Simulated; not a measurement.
# H-terminated Si(111) with 1 oxygen atom in back bonds of a 2×2 cell: bands and core levels

What would XPS and angle-resolved spectra of H-terminated Si(111) with 1 oxygen atom in back bonds of a 2×2 cell look like?

Main program and level: unnamed code; DFT, PBE, plane-wave PAW, scalar-relativistic; PAW set soft_1.

### Step 1. Starting point

The cell holds 33 atoms: 8 H, 1 O and 24 Si. Its edges and angles: a = 7.679 Å, b = 7.679 Å, c = 24.184 Å, α = 90.0°, β = 90.0°, γ = 60.0°. It derives from Si. How the cell was made: terminated face; group: H; share of top atoms: 1; rest: H; oxygen in back bonds: 1; lower face: H. Regions: ad, 5 atoms (4 H and 1 O); L1, 4 atoms (4 Si); L2, 4 atoms (4 Si); L3, 4 atoms (4 Si); mid, 4 atoms (4 Si); rest, 12 atoms (8 Si and 4 H). Vacuum lies along c.

### Step 2. Relaxing the atoms

The cut or typed positions aren't at rest, and spectra shift with geometry, so the relaxation comes first. 12 atoms are held to stand for the bulk. A dipole correction cancels the field between unlike faces.

input.yaml reads:

```yaml
crystal:
  lattice:
    - [7.6791796437, 0.0, 0.0]
    - [3.8395898218, 6.6503646517, 0.0]
    - [0.0, 0.0, 24.1837769138]
  atoms:
    - { symbol: H, position: [0.0, 0.0, 0.710549761] }
    - { symbol: H, position: [0.5, 0.0, 0.710549761] }
    - { symbol: H, position: [0.0, 0.5, 0.710549761] }
    - { symbol: H, position: [0.5, 0.5, 0.710549761] }
    - { symbol: O, position: [0.897870705, 0.20425859, 0.654236122] }
    - { symbol: Si, position: [0.0, 0.0, 0.653900215] }
    - { symbol: Si, position: [0.5, 0.0, 0.653900215] }
    - { symbol: Si, position: [0.0, 0.5, 0.653900215] }
    - { symbol: Si, position: [0.5, 0.5, 0.653900215] }
    - { symbol: Si, position: [0.833333333, 0.333333333, 0.609086991] }
    - { symbol: Si, position: [0.333333333, 0.333333333, 0.609086991] }
    - { symbol: Si, position: [0.833333333, 0.833333333, 0.609086991] }
    - { symbol: Si, position: [0.333333333, 0.833333333, 0.609086991] }
    - { symbol: Si, position: [0.833333333, 0.333333333, 0.511862353] }
    - { symbol: Si, position: [0.333333333, 0.333333333, 0.511862353] }
    - { symbol: Si, position: [0.833333333, 0.833333333, 0.511862353] }
    - { symbol: Si, position: [0.333333333, 0.833333333, 0.511862353] }
    - { symbol: Si, position: [0.166666667, 0.166666667, 0.47945414] }
    - { symbol: Si, position: [0.666666667, 0.166666667, 0.47945414] }
    - { symbol: Si, position: [0.166666667, 0.666666667, 0.47945414] }
    - { symbol: Si, position: [0.666666667, 0.666666667, 0.47945414] }
    - { symbol: Si, position: [0.166666667, 0.166666667, 0.382229501] }
    - { symbol: Si, position: [0.666666667, 0.166666667, 0.382229501] }
    - { symbol: Si, position: [0.166666667, 0.666666667, 0.382229501] }
    - { symbol: Si, position: [0.666666667, 0.666666667, 0.382229501] }
    - { symbol: Si, position: [0.0, 0.0, 0.349821288] }
    - { symbol: Si, position: [0.5, 0.0, 0.349821288] }
    - { symbol: Si, position: [0.0, 0.5, 0.349821288] }
    - { symbol: Si, position: [0.5, 0.5, 0.349821288] }
    - { symbol: H, position: [0.0, 0.0, 0.289450239] }
    - { symbol: H, position: [0.5, 0.0, 0.289450239] }
    - { symbol: H, position: [0.0, 0.5, 0.289450239] }
    - { symbol: H, position: [0.5, 0.5, 0.289450239] }
kpoints:
  mp_grid: { grid: [3, 3, 1] }
scf:
  occupations: { method: fermi_dirac, width: 0.02 }
  n_extra_bands: 23
hamiltonian:
  xc: pbe
  pseudopotentials: { kind: paw, paw: { folder: soft_1 } }
output:
  forces: true
  write_potential: true
  volumetric_format: []
efield:
  axis: 3
  dipole_correction: true
relax:
  f_tol: 0.03
  max_steps: 70
  constraints: [{ sites: [21, 22, 23, 24, 25, 26, 27, 28, 29, 30, 31, 32] }]
```

Started as:

```sh
$ dft run input.yaml --threads 4 --pin off --max-ram 11264MiB --backend cpu --events-out ev --progress --plain --runs-dir out
```

Numbers of over 12 decimals in the logs are rounded to 6 here.

Log:

```text
scf.n_extra_bands = 23 over 55 filled bands (N_el = 110.0): the run solves 78 bands
Engine: dft, x86_64-unknown-linux-gnu
Pseudopotentials: kind: paw
Pseudopotential: H, paw, valence charge 1, recommended cutoff 420 eV (normal), soft_1/H.paw
Pseudopotential: O, paw, valence charge 6, recommended cutoff 420 eV (normal), soft_1/O.paw
Pseudopotential: Si, paw, valence charge 4, recommended cutoff 420 eV (normal), soft_1/Si.paw
Functional definition: PBE
  parameter kappa = 0.804
  parameter beta = 0.066725
  exchange = pbe_x(kappa = kappa, mu = beta*pi^2/3)
  correlation = pbe_c(beta = beta)
Crystal: 33 atoms, lattice volume = 1235.050 Å³
Basis set: ecut = 420 eV, 24063 PW (Γ), exchange–correlation on 108×108×324 points (8 copies of the dense FFT grid, shifted against one another)
Bands: 78, of which v1, the nominal top of the filled ones, is band 55 counted from 1 (54 counted from 0)
Symmetry: 2 space group operations
Space group: Cm (ITA 8), of the structure as read, at distance tolerance 1.1e-4 Å
k-points: 4 of 9 (time reversal used)
Non-local potential: H, projectors of the file, l = 0: 2, l = 1: 1
Non-local potential: O, projectors of the file, l = 0: 2, l = 1: 2, l = 2: 1
Non-local potential: Si, projectors of the file, l = 0: 2, l = 1: 2, l = 2: 1
PAW form: soft (Blöchl's): semilocal exchange-correlation on the pseudo side does not see the compensation charge
PAW one-centre angular grid: H, 110 points (default); XC on 64 Gauss nodes
PAW one-centre angular grid: O, 110 points (default); XC on 64 Gauss nodes
PAW one-centre angular grid: Si, 110 points (default); XC on 64 Gauss nodes
Initial density: superposition of atomic densities (neutral atoms: chi_scale 0, normalization atom)
Initial wavefunctions: pseudopotential atomic-orbital guess
Functional: x = pbe(κ = 0.804, μ = 0.219515), c = pbe(β = 0.066725)
SCF iter   1: F=—  HF=-15954.423737 eV  |F-HF|=—  |Δ(HF+E_count)|=         —  Δρ=5.15e-2  dr2=2.82e1  ethr=3.10e-3  p=0.000 e·Å  D=6.60e-9 V/Å  ΔV_dip=-0.00 eV  dr2_dipole=6.83e-2  V_vac-E_F(+/−)=6.03/6.03 eV  ⟨swp⟩=10.2  Hψ=2134  notcnv=0  defer=12
efield: sawtooth ramp at fractional position 0.9500 (placed from the atoms, in the widest stretch of the axis that holds none; the zero of the levels goes with the place), width 0.1000; the density the first Hamiltonian is built on has a dipole p = 0.000 e·Å; the dipole correction subtracts the counter field D = 6.60e-9 V/Å, which shifts the + side's vacuum level by -0.00 eV against the − side's; the planar-averaged density in the ramp window peaks in size at 2.9e-6 e/Å³
preconditioner: auto → Resta (q_TF=auto, 1.823 Å⁻¹)  ε∞=2.7  [insulator: Δε(μ)=1.030 eV  Ē_g=8.275 eV  σ=0.020 eV  W_gap=1.00  n_scr=134 (ndim 8)  ℏωp=10.9 eV  f_vac=0.475  D(μ)=0.00/eV (n_scr^D=0)  ε∞_Penn≈2.7  vacuum switching on, ρ_ref=5.0e-3 e/Å³]
SCF iter   2: F=—  HF=-15947.147031 eV  |F-HF|=—  |Δ(HF+E_count)|=    7.28e0  Δρ=2.14e-2  dr2=5.63e0  ethr=3.10e-3  p=-0.170 e·Å  D=-2.49e-2 V/Å  ΔV_dip=0.60 eV  dr2_dipole=1.38e-1  V_vac-E_F(+/−)=5.56/4.96 eV  ⟨swp⟩=4.5  Hψ=923  notcnv=0  defer=62
SCF iter   3: F=—  HF=-15945.949257 eV  |F-HF|=—  |Δ(HF+E_count)|=    1.20e0  Δρ=8.32e-3  dr2=1.87e0  ethr=3.10e-3  p=0.209 e·Å  D=3.06e-2 V/Å  ΔV_dip=-0.74 eV  dr2_dipole=4.53e-1  V_vac-E_F(+/−)=4.01/4.75 eV  ⟨swp⟩=4.2  Hψ=688  notcnv=0  defer=59
SCF iter   4: F=—  HF=-15945.749422 eV  |F-HF|=—  |Δ(HF+E_count)|=   2.00e-1  Δρ=2.73e-3  dr2=1.20e0  ethr=1.70e-3  p=-0.239 e·Å  D=-3.50e-2 V/Å  ΔV_dip=0.85 eV  dr2_dipole=5.99e-1  V_vac-E_F(+/−)=4.34/3.49 eV  ⟨swp⟩=4.5  Hψ=618  notcnv=0  defer=61
SCF iter   5: F=—  HF=-15945.634289 eV  |F-HF|=—  |Δ(HF+E_count)|=   1.15e-1  Δρ=1.25e-3  dr2=2.69e-2  ethr=1.09e-3  p=-0.014 e·Å  D=-1.98e-3 V/Å  ΔV_dip=0.05 eV  dr2_dipole=8.23e-6  V_vac-E_F(+/−)=3.90/3.85 eV  ⟨swp⟩=3.8  Hψ=396  notcnv=0  defer=60
SCF iter   6: F=—  HF=-15945.644585 eV  |F-HF|=—  |Δ(HF+E_count)|=   1.03e-2  Δρ=6.03e-4  dr2=9.44e-3  ethr=2.44e-5  p=-0.015 e·Å  D=-2.23e-3 V/Å  ΔV_dip=0.05 eV  dr2_dipole=2.09e-4  V_vac-E_F(+/−)=3.77/3.71 eV  ⟨swp⟩=3.5  Hψ=533  notcnv=0  defer=60
SCF iter   7: F=—  HF=-15945.646299 eV  |F-HF|=—  |Δ(HF+E_count)|=   1.71e-3  Δρ=1.76e-4  dr2=1.65e-3  ethr=8.58e-6  p=-0.016 e·Å  D=-2.34e-3 V/Å  ΔV_dip=0.06 eV  dr2_dipole=4.67e-4  V_vac-E_F(+/−)=3.75/3.69 eV  ⟨swp⟩=3.0  Hψ=507  notcnv=0  defer=60
SCF iter   8: F=—  HF=-15945.646338 eV  |F-HF|=—  |Δ(HF+E_count)|=   3.88e-5  Δρ=6.10e-5  dr2=1.30e-4  ethr=1.50e-6  p=-0.011 e·Å  D=-1.66e-3 V/Å  ΔV_dip=0.04 eV  dr2_dipole=4.44e-5  V_vac-E_F(+/−)=3.73/3.69 eV  ⟨swp⟩=2.2  Hψ=333  notcnv=0  defer=60
SCF iter   9: F=-15945.646356 eV  HF=-15945.646360 eV  |F-HF|=4.50e-6  |Δ(HF+E_count)|=   2.25e-5  Δρ=1.58e-5  dr2=8.07e-6  ethr=2.05e-8  p=-0.008 e·Å  D=-1.23e-3 V/Å  ΔV_dip=0.03 eV  dr2_dipole=1.31e-7  V_vac-E_F(+/−)=3.72/3.69 eV  ⟨swp⟩=12.0  Hψ=2837  notcnv=0
SCF 1 converged in 9 iterations: F = -15945.646356 eV  dr2 = 8.07e-6
  greatest PAW one-centre occupation: 0.912 electrons in one spin orbital (limit 2), on the O atom at site 4 (counted from 0), in its partial waves of l = 0
relax step   1: F+E_penalty+E_count = -15945.64635554 eV  Δ(F+E_penalty+E_count) = +0.000e0 eV  max|allowed force component| = 2.155e1 eV/Å  Δτ_max = 0.0000 Å  (9 SCF iters, dr2 threshold 2.25e-5 eV, accepted)
Initial density: handed on by an earlier stage of this run
Initial wavefunctions: those handed on with the density
iter 1 solved again at ethr=6.33e-4 eV; its pass at ethr=3.10e-3 eV (dr2=6.96e-1 eV) is discarded
SCF iter   1: F=—  HF=-15951.167976 eV  |F-HF|=—  |Δ(HF+E_count)|=         —  Δρ=9.90e-3  dr2=7.60e-1  ethr=6.33e-4  p=-0.008 e·Å  D=-1.23e-3 V/Å  ΔV_dip=0.03 eV  dr2_dipole=1.86e-3  V_vac-E_F(+/−)=3.90/3.87 eV  ⟨swp⟩=1.5  Hψ=1412  notcnv=0  defer=55
efield: sawtooth ramp at fractional position 0.9500 (handed on by an earlier solve), width 0.1000; the density the first Hamiltonian is built on has a dipole p = -0.008 e·Å; the dipole correction subtracts the counter field D = -1.23e-3 V/Å, which shifts the + side's vacuum level by +0.03 eV against the − side's; the planar-averaged density in the ramp window peaks in size at 3.9e-6 e/Å³
eigensolver tolerance schedule calibrated: the retry pair's looser diagonalisation under-reported the residual by θ = 0.08 (0.12/decade); ethr = c·dr2/N_el runs at the constant in force after the calibration composes with the one it found (an armed cap, an earlier calibration), c = 6.7e-2
[...]
preconditioner: auto → Resta (q_TF=auto, 1.823 Å⁻¹)  ε∞=2.9  [insulator: Δε(μ)=1.116 eV  Ē_g=7.942 eV  σ=0.020 eV  W_gap=1.00  n_scr=134 (ndim 8)  ℏωp=11.0 eV  f_vac=0.510  D(μ)=0.00/eV (n_scr^D=0)  ε∞_Penn≈2.9  vacuum switching on, ρ_ref=4.6e-3 e/Å³]
SCF iter   2: F=—  HF=-15953.259125 eV  |F-HF|=—  |Δ(HF+E_count)|=   1.29e-4  Δρ=2.84e-6  dr2=9.24e-8  ethr=9.09e-11  p=-0.080 e·Å  D=-1.17e-2 V/Å  ΔV_dip=0.28 eV  dr2_dipole=1.18e-8  V_vac-E_F(+/−)=4.45/4.17 eV  ⟨swp⟩=9.2  Hψ=2476  notcnv=0
SCF iter   3: F=-15953.259125 eV  HF=-15953.259125 eV  |F-HF|=7.82e-9  |Δ(HF+E_count)|=   1.41e-8  Δρ=1.52e-6  dr2=2.76e-8  ethr=8.40e-11  p=-0.080 e·Å  D=-1.18e-2 V/Å  ΔV_dip=0.28 eV  dr2_dipole=2.15e-9  V_vac-E_F(+/−)=4.45/4.17 eV  ⟨swp⟩=8.0  Hψ=2155  notcnv=0
SCF 11 converged in 3 iterations: F = -15953.259125 eV  dr2 = 2.76e-8
relax step  11: F+E_penalty+E_count = -15953.25912455 eV  Δ(F+E_penalty+E_count) = -1.291e-7 eV  max|allowed force component| = 1.897e-2 eV/Å  Δτ_max = 0.0000 Å  (3 SCF iters, accepted)
NSCF: frozen V_eff on 4 k-points
the band table was solved once a step of the walk had ended and its energy, with any forces and stress, was formed, with the checks that follow a solve (2247 applications of the Hamiltonian). They found nothing against the state; the energy, forces and stress were not computed again (output.eigenvalues in the input reference)
WARN: The output density's exchange-correlation potential varies sharply where the density is thin. Do not read a vacuum level from v_tot or v_xc, or from such a field of the output density. On a cell that repeats whose density bears no net charge and no dipole along the vacuum's axis use v_es (v_loc + v_h of the components); under efield.dipole_correction with no amplitude use v_es + v_field, which holds any externa [...]
SCF converged after 3 iterations
Free energy (F): -15953.259125 eV
Harris-Foulkes:  -15953.259125 eV  (|F-HF|=7.82e-9)
Internal energy: -15953.259125 eV  (E = F + TS)
E sigma→0 (E₀):  -15953.259125 eV
Fermi energy:    0.111515 eV
Dipole field:    D = -0.011732 V/Å  (p = -0.080076 e·Å, saw-weighted, corrected)
Work function:   Φ+ = 4.4518 eV   Φ− = 4.1680 eV
Levels:          The Fermi level and band energies are counted from a zero that moves with the ramp; work functions are not
--- Per-component energies (eV) ---
  E_band       = -617.632239
  E_kinetic    = 1257.370790
  E_local      = -29703.267751  (includes V_loc(G=0)·N_el)
  E_nonlocal   = 605.886773
  E_hartree    = 14319.264018
  E_xc         = -1496.200728
  E_vxc        = -1326.603800  (∫ρ·V_xc dr)
  E_paw        = -12447.310960  (= ΣΔE_a)
  E_vpaw       = -89.727260  (= ΣTr[D̂ρ^β])
  E_aug_tail   = -0.006169  (compensation charges beyond the density's cutoff)
  E_efield     = 0.000470  (sawtooth field / dipole correction)
  E_vefield    = 0.185059  (∫n·V_field dr)
  E_ewald      = 11511.004433
  E_smearing   = -0.000000  (= −TS)
  E_closure    = -0.000000  (closes the sum)
  Σ components = -15953.259125   (vs F -15953.259125, Δ=0.00e0)
--- Forces (eV/Å), atoms counted from 1 ---
  atom   1  H      0.00000000    -0.00691521     0.00272689
  atom   2  H     -0.00000000     0.00040687    -0.00055848
  atom   3  H     -0.00144536    -0.00063688    -0.00177487
  atom   4  H      0.00144536    -0.00063688    -0.00177487
  atom   5  O     -0.00000000     0.01897341     0.00027645
  atom   6  Si     0.00000000    -0.00900726    -0.00174888
  atom   7  Si    -0.00000000     0.00085558     0.00215328
  atom   8  Si    -0.00109590    -0.00155223     0.00297516
  atom   9  Si     0.00109590    -0.00155223     0.00297516
  atom  10  Si    -0.00000000     0.00277607     0.00102772
  atom  11  Si     0.00000000    -0.00011661    -0.00443382
  atom  12  Si    -0.00098886    -0.00240131    -0.00103230
  atom  13  Si     0.00098886    -0.00240131    -0.00103230
  atom  14  Si    -0.00000000     0.00211295     0.00110506
  atom  15  Si     0.00000000    -0.00124376     0.00019585
  atom  16  Si     0.00220790     0.00037180     0.00145975
  atom  17  Si    -0.00220790     0.00037180     0.00145975
  atom  18  Si     0.00240645     0.00114363    -0.00262018
  atom  19  Si    -0.00240645     0.00114363    -0.00262018
  atom  20  Si     0.00000000    -0.00122418    -0.00006316
  atom  21  Si    -0.00000000     0.00045555    -0.00221507
  atom  22  Si    -0.04159245     0.07412736    -0.08939444
  atom  23  Si     0.04159245     0.07412736    -0.08939444
  atom  24  Si     0.00000000    -0.00362560    -0.14783004
  atom  25  Si     0.00000000    -0.14798370     0.02862499
  atom  26  Si     0.00000000    -0.00643290     0.84713907
  atom  27  Si    -0.00000000     0.02931542     0.93078319
  atom  28  Si    -0.00563823    -0.00679968     0.80718904
  atom  29  Si     0.00563823    -0.00679968     0.80718904
  atom  30  H     -0.00000000     0.00154960    -0.77290325
  atom  31  H      0.00000000    -0.02192228    -0.76308214
  atom  32  H      0.00625265     0.00680829    -0.77741421
  atom  33  H     -0.00625265     0.00680829    -0.77741421
  max |Σ_I F_I| component: 9.59e-5 eV/Å
--- Band table (eV) ---
  k-point 0: bands = [... 51 lower, -1.0724, -0.9023, -0.5202, -0.4478, 0.6684, 0.7728, 0.8120, 1.1573, ... 19 higher]
  k-point 1: bands = [... 51 lower, -1.5806, -1.4794, -0.9924, -0.5058, 0.8621, 1.1829, 1.6047, 1.6218, ... 19 higher]
  k-point 2: bands = [... 51 lower, -1.6408, -1.4930, -1.2575, -0.8980, 0.9332, 1.4645, 1.5676, 1.6980, ... 19 higher]
  k-point 3: bands = [... 51 lower, -1.6954, -1.6586, -1.5873, -1.1638, 1.5665, 2.0349, 2.1028, 2.2076, ... 19 higher]
--- Relaxed structure (11 steps of the walk, 11 accepted, 0 SCFs on fresh bases) ---
  F+E_penalty+E_count = -15953.25912455 eV   max|allowed force component| = 1.897e-2 eV/Å
  atoms:
    - { symbol: H, position: [0.080066, -0.160132, 0.709041] }
    - { symbol: H, position: [0.498965, 0.00207009, 0.704308] }
    - { symbol: H, position: [-0.00390468, 0.524685, 0.703868] }
    - { symbol: H, position: [0.479220, 0.524685, 0.703868] }
    - { symbol: O, position: [0.908238, 0.183524, 0.664607] }
    - { symbol: Si, position: [0.030178, -0.060355, 0.653458] }
    - { symbol: Si, position: [0.495833, 0.00833444, 0.642212] }
    - { symbol: Si, position: [-0.00375948, 0.518450, 0.641772] }
    - { symbol: Si, position: [0.485310, 0.518450, 0.641772] }
    - { symbol: Si, position: [0.818139, 0.363722, 0.616234] }
    - { symbol: Si, position: [0.329103, 0.341794, 0.610139] }
    - { symbol: Si, position: [0.826220, 0.843428, 0.607749] }
    - { symbol: Si, position: [0.330352, 0.843428, 0.607749] }
    - { symbol: Si, position: [0.837399, 0.325201, 0.516827] }
    - { symbol: Si, position: [0.332691, 0.334617, 0.512668] }
    - { symbol: Si, position: [0.831990, 0.833929, 0.511147] }
    - { symbol: Si, position: [0.334081, 0.833929, 0.511147] }
    - { symbol: Si, position: [0.166065, 0.167739, 0.479760] }
    - { symbol: Si, position: [0.666196, 0.167739, 0.479760] }
    - { symbol: Si, position: [0.166416, 0.667168, 0.479489] }
    - { symbol: Si, position: [0.670142, 0.659715, 0.480513] }
    - { symbol: Si, position: [0.166667, 0.166666667, 0.382229501] }
    - { symbol: Si, position: [0.666667, 0.166666667, 0.382229501] }
    - { symbol: Si, position: [0.166667, 0.666666667, 0.382229501] }
    - { symbol: Si, position: [0.666667, 0.666666667, 0.382229501] }
    - { symbol: Si, position: [0.0, 0.0, 0.349821288] }
    - { symbol: Si, position: [0.500000, 0, 0.349821288] }
    - { symbol: Si, position: [-5.551115123125783e-17, 0.500000, 0.349821288] }
    - { symbol: Si, position: [0.5, 0.500000, 0.349821288] }
    - { symbol: H, position: [0.0, 0.0, 0.289450239] }
    - { symbol: H, position: [0.500000, 0, 0.289450239] }
    - { symbol: H, position: [-5.551115123125783e-17, 0.500000, 0.289450239] }
    - { symbol: H, position: [0.5, 0.500000, 0.289450239] }
```

Elapsed: 41 s, on 4 threads of AMD EPYC 9B45 (Zen 5), shared host; peak memory 2.1 GiB; 2.3 min of CPU time.

Relaxation path:

| step | energy less that of the first step (eV) | largest force component (eV/Å) |
| --- | --- | --- |
| 1 | 0.0000 | 21.5484 |
| 2 | -5.3309 | 9.4790 |
| 3 | -7.0564 | 2.5983 |
| 4 | -7.4130 | 0.5381 |
| 5 | -7.5355 | 0.2596 |
| 6 | -7.5912 | 0.2252 |
| 7 | -7.6078 | 0.1638 |
| 8 | -7.6116 | 0.0714 |
| 9 | -7.6119 | 0.0817 |
| 10 | -7.6128 | 0.0190 |
| 11 | -7.6128 | 0.0190 |

Forces are held to the 2 operations that the run works with; a distortion that breaks them can't arise in this run.

The atoms that moved most (Å):

| atom | dx | dy | dz | length |
| --- | --- | --- | --- | --- |
| H1 | 0.000 | -1.065 | -0.036 | 1.066 |
| Si6 | 0.000 | -0.401 | -0.011 | 0.402 |
| Si8 | 0.042 | 0.123 | -0.293 | 0.321 |
| Si9 | -0.042 | 0.123 | -0.293 | 0.321 |
| Si7 | 0.000 | 0.055 | -0.283 | 0.288 |
| O5 | 0.000 | -0.138 | 0.251 | 0.286 |
| Si10 | 0.000 | 0.202 | 0.173 | 0.266 |
| H3 | 0.065 | 0.164 | -0.162 | 0.239 |

Numbers from this step:

* free energy: -15953.2591 eV
* Fermi energy: 0.1115 eV
* symmetry operations: 2
* gap on the k-mesh: 1.116 eV
* ionisation potential, upper face: 5.011 eV
* upper vacuum level less the lowest empty level (Kohn–Sham affinity): 3.895 eV
* ionisation potential, lower face: 4.727 eV

The relaxation ends 231 meV an atom lower, with a largest force component of 0.019 eV/Å on the free atoms.

(Continued in part 2 of 4.)

[Logs are printed without paths, hosts, clocks, repeated set-up lines and the standing remarks that a program may print on its own settings, such as how far it seeks lower states.]

[Hosts, paths, dates, database ids (printed as entryN), source tags and the programs' standing remarks are cut or masked in the printed files.]

[Maps of the electrostatic potential energy from the program leave out the sawtooth potential of an applied field or a dipole correction, so their vacuum need not be flat; work functions include it.]
